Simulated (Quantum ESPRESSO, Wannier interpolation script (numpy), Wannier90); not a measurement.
# 2H NiS2 monolayer: spin Hall conductivity from Wannier functions, part 2 of 3

Aim: the intrinsic spin Hall conductivity of 2H NiS2 monolayer and its change with filling.

Quantum ESPRESSO and Wannier90; PBE, plane waves, spinors with spin–orbit coupling; Wannier interpolation.

So far. Step 3 (Relaxation): Over 12 geometries the lattice constant goes from 3.128 to 3.315 Å and the thickness between the outer atoms from 2.71 to 2.38 Å; the total force ends at 0.0047 eV/Å. Step 4 (SCF on spinors): The run, held to time reversal, converged; its Fermi energy lies at 0.07 eV on this program's zero.

## Step 8: Wannier90

Level of this step: PBE plane-wave DFT on spinors with spin-orbit coupling, PseudoDojo norm-conserving fully relativistic potentials; Wannier functions (Wannier90).

The subspace is chosen for smoothness across the zone with the frozen states kept; with no localisation steps the functions are the projections of the trial orbitals on that subspace.

w.win

```
num_wann = 28
num_bands = 94
exclude_bands = 1-8
dis_win_max = 20.88
dis_froz_max = 3.07
dis_num_iter = 40
dis_conv_tol = 1e-7
dis_mix_ratio = 0.8
num_iter = 0
conv_tol = 1e-6
conv_window = 4
num_print_cycles = 50
guiding_centres = true
spinors = true
spn_formatted = true
write_u_matrices = true
begin projections
f=0.000000,0.000000,0.500000:s;d
f=0.333333,0.666667,0.574568:s;p
f=0.333333,0.666667,0.425432:s;p
end projections
begin unit_cell_cart
ang
 3.31498192 0.00000000 0.00000000
 -1.65749096 2.87085856 0.00000000
 0.00000000 0.00000000 15.97000000
end unit_cell_cart
begin atoms_frac
Ni 0.00000000 0.00000000 0.50000000
S 0.33333333 0.66666667 0.57456774
S 0.33333333 0.66666667 0.42543226
end atoms_frac
mp_grid = 5 5 1
begin kpoints
 0.0000000000 0.0000000000 0.0000000000
 0.0000000000 0.2000000000 0.0000000000
 0.0000000000 0.4000000000 0.0000000000
 ... (the rest of the uniform mesh)
end kpoints
```

The run is started by

```
$ OMP_NUM_THREADS=1 mpirun -n 4 wannier90.x w > wannier90.out
```

The log of the run:

```text
[excerpt: banners, tables of k-points and intermediate centres left out]
                                    SYSTEM
                                    ------
                              Lattice Vectors (Ang)
                    a_1     3.314982   0.000000   0.000000
                    a_2    -1.657491   2.870859   0.000000
                    a_3     0.000000   0.000000  15.970000
                   Unit Cell Volume:     151.98400  (Ang^3)
                        Reciprocal-Space Vectors (Ang^-1)
                    b_1     1.895391   1.094304  -0.000000
                    b_2     0.000000   2.188608   0.000000
                    b_3     0.000000  -0.000000   0.393437
 *----------------------------------------------------------------------------*
 |   Site       Fractional Coordinate          Cartesian Coordinate (Ang)     |
 +----------------------------------------------------------------------------+
 | ni   1   0.00000   0.00000   0.50000   |    0.00000   0.00000   7.98500    |
 | s    1   0.33333   0.66667   0.57457   |   -0.00000   1.91391   9.17585    |
 | s    2   0.33333   0.66667   0.42543   |   -0.00000   1.91391   6.79415    |
 *----------------------------------------------------------------------------*
                                ------------
[... cut ...]
  WF centre and spread   10  ( -0.000000, -0.020857,  7.985000 )     0.58658240
  WF centre and spread   11  ( -0.000000,  0.020865,  7.985000 )     0.58658142
  WF centre and spread   12  ( -0.000000,  0.020865,  7.985000 )     0.58658142
  WF centre and spread   13  ( -0.000016,  1.913915,  9.144279 )     1.07756158
  WF centre and spread   14  ( -0.000016,  1.913915,  9.144279 )     1.07756161
  WF centre and spread   15  ( -0.000001,  1.913907,  9.252683 )     1.56566132
  WF centre and spread   16  ( -0.000001,  1.913907,  9.252683 )     1.56566133
  WF centre and spread   17  (  0.000011,  1.919373,  9.101761 )     1.58595861
  WF centre and spread   18  (  0.000011,  1.919373,  9.101761 )     1.58595867
  WF centre and spread   19  ( -0.000002,  1.908313,  9.101765 )     1.58597666
  WF centre and spread   20  ( -0.000002,  1.908313,  9.101765 )     1.58597672
  WF centre and spread   21  ( -0.000016,  1.913915,  6.825721 )     1.07756161
  WF centre and spread   22  ( -0.000016,  1.913915,  6.825721 )     1.07756158
  WF centre and spread   23  ( -0.000001,  1.913907,  6.717317 )     1.56566133
  WF centre and spread   24  ( -0.000001,  1.913907,  6.717317 )     1.56566132
  WF centre and spread   25  (  0.000011,  1.919373,  6.868239 )     1.58595867
  WF centre and spread   26  (  0.000011,  1.919373,  6.868239 )     1.58595861
  WF centre and spread   27  ( -0.000002,  1.908313,  6.868235 )     1.58597672
  WF centre and spread   28  ( -0.000002,  1.908313,  6.868235 )     1.58597666
  Sum of centres and spreads ( -0.000141, 30.622223,223.580000 )    32.79798029
         Spreads (Ang^2)       Omega I      =    23.453534569
        ================       Omega D      =     0.013257287
                               Omega OD     =     9.331188349
    Final Spread (Ang^2)       Omega Total  =    32.797980205
 Writing checkpoint file w.chk... done
 *---------------------------------------------------------------------------*
 |                               PLOTTING                                    |
 *---------------------------------------------------------------------------*
 *===========================================================================*
 *===========================================================================*
 All done: wannier90 exiting
```

Wannier90's subspace iteration was stopped at its cap, which is common practice; the check of the interpolation is the first test of the model.

This step gave:

```yaml
gauge_invariant_spread: 23.45 Å²
diagonal_spread: 0.01326 Å²
off_diagonal_spread: 9.331 Å²
total_spread: 32.80 Å²
```

## Step 9: Check of the interpolation

Before any sum the model is held against the path.

w.win

```
(the same file with)
geninterp = true
```

The run is started by

```
$ OMP_NUM_THREADS=1 postw90.x w > geninterp.out
```

The log of the run:

```text
[excerpt: banners, tables of k-points and intermediate centres left out]
                                    SYSTEM
                                    ------
                              Lattice Vectors (Ang)
                    a_1     3.314982   0.000000   0.000000
                    a_2    -1.657491   2.870859   0.000000
                    a_3     0.000000   0.000000  15.970000
                   Unit Cell Volume:     151.98400  (Ang^3)
                        Reciprocal-Space Vectors (Ang^-1)
                    b_1     1.895391   1.094304  -0.000000
                    b_2     0.000000   2.188608   0.000000
                    b_3     0.000000  -0.000000   0.393437
 *----------------------------------------------------------------------------*
 |   Site       Fractional Coordinate          Cartesian Coordinate (Ang)     |
 +----------------------------------------------------------------------------+
 | ni   1   0.00000   0.00000   0.50000   |    0.00000   0.00000   7.98500    |
 | s    1   0.33333   0.66667   0.57457   |   -0.00000   1.91391   9.17585    |
 | s    2   0.33333   0.66667   0.42543   |   -0.00000   1.91391   6.79415    |
 *----------------------------------------------------------------------------*
 *-------------------------------- POSTW90 -----------------------------------*
 |  Number of Wannier Functions               :                28             |
 |  Number of electrons per state             :                 1             |
 |  Scissor shift applied to conduction bands :             0.000             |
 |  Number of valence bands                   :       not defined             |
 |  Fermi energy (eV)                         :             0.000             |
 |  Output verbosity (1=low, 5=high)          :                 1             |
[... cut ...]
 *----------------------------------------------------------------------------*
 *----------------------------------------------------------------------------*
 *------------------------Generic Band Interpolation--------------------------*
 |  Compute Properties at given k-points      :                 T             |
 |  Calculate band gradients                  :                 F             |
 |  Write data into a single file             :                 T             |
 *----------------------------------------------------------------------------*
 *---------------------------------- K-MESH ----------------------------------*
 +----------------------------------------------------------------------------+
 |                    Distance to Nearest-Neighbour Shells                    |
 |                    ------------------------------------                    |
 |          Shell             Distance (Ang^-1)          Multiplicity         |
 |          -----             -----------------          ------------         |
 +----------------------------------------------------------------------------+
 | The b-vectors are chosen automatically                                     |
 | The following shells are used:                       1,  2                 |
 +----------------------------------------------------------------------------+
 |                        Shell   # Nearest-Neighbours                        |
 |                        -----   --------------------                        |
 |                          1               2                                 |
 |                          2               6                                 |
 +----------------------------------------------------------------------------+
 | Completeness relation is fully satisfied [Eq. (B1), PRB 56, 12847 (1997)]  |
 +----------------------------------------------------------------------------+
 |                  b_k Vectors (Ang^-1) and Weights (Ang^2)                  |
 |                  ----------------------------------------                  |
 |            No.         b_k(x)      b_k(y)      b_k(z)        w_b           |
 |            ---        --------------------------------     --------        |
 +----------------------------------------------------------------------------+
 |                           b_k Directions (Ang^-1)                          |
 |                           -----------------------                          |
 |            No.           x           y           z                         |
 |            ---        --------------------------------                     |
 +----------------------------------------------------------------------------+
 Reading restart information from file w.chk :
 written on   at 23:44:34 ... done
 *---------------------------------------------------------------------------*
 |                      Generic Band Interpolation routines                  |
 *---------------------------------------------------------------------------*
 |                                All done.                                  |
 *---------------------------------------------------------------------------*
 *===========================================================================*
 *===========================================================================*
 All done: postw90 exiting
```

Wannier model against the run's bands. The electronic bands at the labelled points (eV, zero at the Fermi level; # counts the bands kept):

```csv
point,#13,#14,#15,#16,#17,#18,#19,#20
Γ,0.45,0.45,0.50,0.50,0.54,0.54,0.63,0.63
halfway,-1.06,-1.06,-0.62,-0.62,0.33,0.33,0.77,0.77
M,-1.91,-1.91,-1.55,-1.55,0.87,0.87,1.33,1.33
halfway,-2.28,-2.22,-1.35,-1.19,0.28,0.30,1.41,1.42
K,-2.52,-2.45,-1.28,-1.11,-0.14,-0.10,1.50,1.53
halfway,-1.37,-1.29,-0.98,-0.86,0.16,0.18,0.86,0.89
Γ,0.45,0.45,0.50,0.50,0.54,0.54,0.63,0.63
```

The same for DFT:

```csv
point,#13,#14,#15,#16,#17,#18,#19,#20
Γ,0.45,0.45,0.50,0.50,0.54,0.54,0.63,0.63
M,-1.92,-1.92,-1.57,-1.57,0.89,0.89,1.34,1.34
K,-2.52,-2.45,-1.26,-1.09,-0.11,-0.07,1.49,1.52
Γ,0.45,0.45,0.50,0.50,0.54,0.54,0.63,0.63
```

Numbers from this step:

```yaml
miss_along_the_path_near_the_fermi_energy_r_m_s: 0.0102 eV
miss_along_the_path_near_the_fermi_energy_largest: 0.0366 eV
```

## Step 10: Sums over the zone

The spin Berry curvature peaks sharply where spin–orbit coupling splits states near the Fermi energy, so the sum is repeated on finer meshes, and a temperature smooths the occupation step.

A script takes Wannier90's subspace and gauge as they are, with no iterations of its own, and reads the exact spin matrices. Pairs of states closer than 0.02 eV are damped in the spin and orbital sums (the key broadening serves the optics alone). Meshes are rounded to multiples of the Wannier mesh, and the results are averaged over the point group, which imposes its zeros and equalities. The cell holds 16.0 Å along the normal, vacuum included. Logs give S/cm of that cell; tables and results give the sheet's conductance, and components with a current or field along the normal have no meaning.

berry.in

```
seed = w
model = wannier90
reduce_mesh = true
fermi_energy = 0.06987
temperature = 100
threads = 4
electrons = 22
meshes = 55 55 1  120 120 1  180 180 1
outer_window = -16.43 20.88
frozen_window = -16.43 3.07
broadening = 0.1
plane = -0.5 -0.5 -0.0  1 0 0  0 1 0
plane_points = 61
node_window = 0.2
node_mesh = 14
filled_bands = 22
```

The run is started by

```
$ python berry.py berry.in
```

The log of the run:

```text
Wannier interpolation of Berry-phase quantities

 bands 94, functions 28, k-points 25 (5 5 1), neighbours 8
 states in the outer window: 76 to 92; frozen: 26 to 26
 subspace: Omega_I = 23.4535 A^2 [...]; least singular value of the projections 4.14e-01; [...]; share on the trial orbitals 0.9701
 total spread 32.7980 A^2
   n      centre (A)                     spread (A^2)
   1   -0.0001    0.0000    7.9850     1.9966
   2   -0.0001    0.0000    7.9850     1.9966
   3    0.0000    0.0000    7.9850     0.5585
   4    0.0000    0.0000    7.9850     0.5585
   5    0.0000   -0.0091    7.9850     0.5202
   6    0.0000   -0.0091    7.9850     0.5202
[...]
sums are averaged over 24 operations of the point group (12 with time reversal)
 Fermi level of the model for 22 electrons at 100 K: 0.0965 eV (+27 meV from the typed one)
 model ready after 1 s

 anomalous Hall conductivity at the Fermi level (S/cm)
   mesh            T = 0: yz          zx          xy    |  T: yz          zx          xy       seconds   points summed
   55   55    1          0.0         0.0         0.0  |         0.0         0.0         0.0       1.1      3025
  120  120    1          0.0         0.0         0.0  |         0.0         0.0         0.0       0.6      1525
  180  180    1          0.0         0.0         0.0  |         0.0         0.0         0.0       1.2      3175
 mesh 55 55 1: spin Hall z:xy x:yz y:zx     -40.4      -1.7       3.3; orbital     763.2    -230.5    -290.1; Nernst   0.000   0.000   0.000
 mesh 120 120 1: spin Hall z:xy x:yz y:zx     -38.9      -1.6       3.0; orbital     757.8    -230.8    -291.6; Nernst   0.000   0.000   0.000
 mesh 180 180 1: spin Hall z:xy x:yz y:zx     -38.9      -1.6       3.1; orbital     760.2    -230.8    -290.5; Nernst   0.000   0.000   0.000
 largest part removed by the averaging on the shifted mesh 55 55 1 (noise of model and mesh): ahc 3, shc 4, ohc 10

 at the Fermi level, T = 100 K: states below 22.000, density of states 3.723 /eV a cell
[...]
plasma energies xx yy zz (eV):    2.141    2.141    0.000
[...]
spin Hall conductivity ((hbar/e) S/cm); rows current, columns field
   x         0.0        0.0        0.0
             0.0        0.0       -1.6
             0.0       -3.1        0.0
   y         0.0        0.0        1.6
             0.0        0.0        0.0
             3.1        0.0        0.0
   z         0.0      -38.9        0.0
            38.9        0.0        0.0
             0.0        0.0        0.0
 orbital (atom-centred) Hall conductivity ((hbar/e) S/cm); rows current, columns field
   x         0.0        0.0        0.0
             0.0        0.0     -230.8
             0.0      290.5        0.0
   y         0.0        0.0      230.8
             0.0        0.0        0.0
          -290.5        0.0        0.0
   z         0.0      760.2        0.0
          -760.2        0.0        0.0
             0.0        0.0        0.0
[...]
curvature map on 61 x 61 points: largest |Omega| x y z (A^2)        0.0        0.0       18.9

 touching points of neighbouring bands within 0.2 eV: 9 found (0 s; the search isn't exhaustive)
    k (fractional)              lower band  E-EF (eV)  Chern number
  -0.1087   0.0000   0.0000       21       0.163 line or unresolved
   0.0000  -0.1359   0.0000       21       0.032 line or unresolved
   0.1962   0.0000   0.0000       23       0.068 line or unresolved
   0.0000   0.2058   0.0000       23       0.101 line or unresolved
  -0.1907  -0.2018   0.0000       23       0.171 line or unresolved
   0.3931  -0.2127   0.0000       23       0.180 line or unresolved
  -0.2128   0.3931   0.0000       23       0.180 line or unresolved
  -0.1977   0.1977   0.0000       23       0.073 line or unresolved
   0.1925  -0.1925   0.0000       23       0.057 line or unresolved

 hybrid Wannier centres of the lowest 22 bands of the model
   normal  place   least direct gap (eV)   Z2
   b3      0.0          0.003      not separated

 done after 7 s
```

Elapsed: 7 s, on 4 threads; peak memory 0.19 GiB; 16 s of CPU time.

Counting electrons on the dense mesh moves the Fermi energy by +27 meV from the typed one; the mesh and smearing of the self-consistent run and the miss of the model all enter. All sums of the script use the moved value.

The model follows the run's bands within 1.5 eV of the Fermi energy to 10 meV r.m.s. and 37 meV at worst, inside the 50 and 400 meV that were set as limits.

On the meshes from coarse to fine the spin Hall component z:xy at 100 K reads -0.167, -0.160 and -0.160 (hbar/e) e²/h. The last step changes it by under 1 %, so at the Fermi energy the sum has settled for this model.

Table of hybrid Wannier centre by k along the second vector; 7 of 22 lines; values in fraction of the first vector:

```csv
k along the second vector,1,2,3,4,5,6,7
0.00,0.001,0.001,0.063,0.063,0.165,0.165,0.285
0.05,0,0.012,0.066,0.066,0.162,0.166,0.246
0.10,0.003,0.004,0.053,0.074,0.074,0.143,0.149
0.15,0,0.00500,0.0230,0.072,0.074,0.136,0.138
0.20,0,0,0.003,0.003,0.065,0.067,0.158
0.25,0,0,0.003,0.004,0.064,0.065,0.185
0.30,0,0,0.004,0.004,0.064,0.066,0.205
0.35,0,0,0.004,0.004,0.065,0.066,0.219
0.40,0,0,0.004,0.004,0.065,0.066,0.228
0.45,0,0,0.004,0.004,0.066,0.066,0.233
0.50,0.004,0.004,0.066,0.066,0.234,0.234,0.273
0.55,0,0,0.004,0.004,0.066,0.066,0.233
0.60,0,0,0.004,0.004,0.065,0.066,0.228
0.65,0,0,0.004,0.004,0.065,0.066,0.219
0.70,0,0,0.004,0.004,0.064,0.066,0.205
0.75,0,0,0.003,0.004,0.064,0.065,0.185
0.80,0,0,0.003,0.003,0.065,0.067,0.158
0.85,0,0.00500,0.0230,0.0720,0.0740,0.136,0.138
0.90,0.003,0.004,0.053,0.074,0.074,0.143,0.149
0.95,0,0.0120,0.066,0.066,0.162,0.166,0.246
1.00,0.001,0.001,0.063,0.063,0.165,0.165,0.285
```

The lowest 22 bands of the model come within 2.9 meV of the next, too close against the model's miss for its index to be trusted.

T = 100 K, mesh [180, 180, 1]. Table of spin Hall conductivity, z:xy by shift of the Fermi energy, zero at the neutral filling:

```csv
shift of the Fermi energy (eV),"spin Hall conductivity, z:xy ((hbar/e) e²/h)"
-1.50,0.174
-1.35,0.059
-1.20,-0.003
-1.05,-0.099
-0.95,-0.12
-0.80,-0.066
-0.65,-0.014
-0.50,0.001
-0.35,-0.012
-0.20,-0.04
-0.05,-0.092
0.00,-0.16
0.05,-0.356
0.20,-0.528
0.35,-0.116
0.50,1.02
0.65,0.292
0.80,1.17
0.95,0.18
1.05,0.08
1.20,0.031
1.35,0
1.50,-0.005
```

(Part 2 of 3 ends here.)

[Logs and program files are shortened in this print: banners, set-up blocks, solver, clock and traceback lines can be left out without a mark of their own.]

[Logs are printed without paths, hosts, clocks, repeated set-up lines and the standing remarks that a program may print on its own settings, such as how far it seeks lower states.]

[Hosts, paths, dates, database ids (printed as entryN), source tags and the programs' standing remarks are cut or masked in the printed files.]

[Where a cell is said to come from a database of computed structures, the database is the Materials Project.]

[Lattice constants of own cells that a recipe calls measured were typed without a cited source.]

[This study's Quantum ESPRESSO runs used version 7.5.]
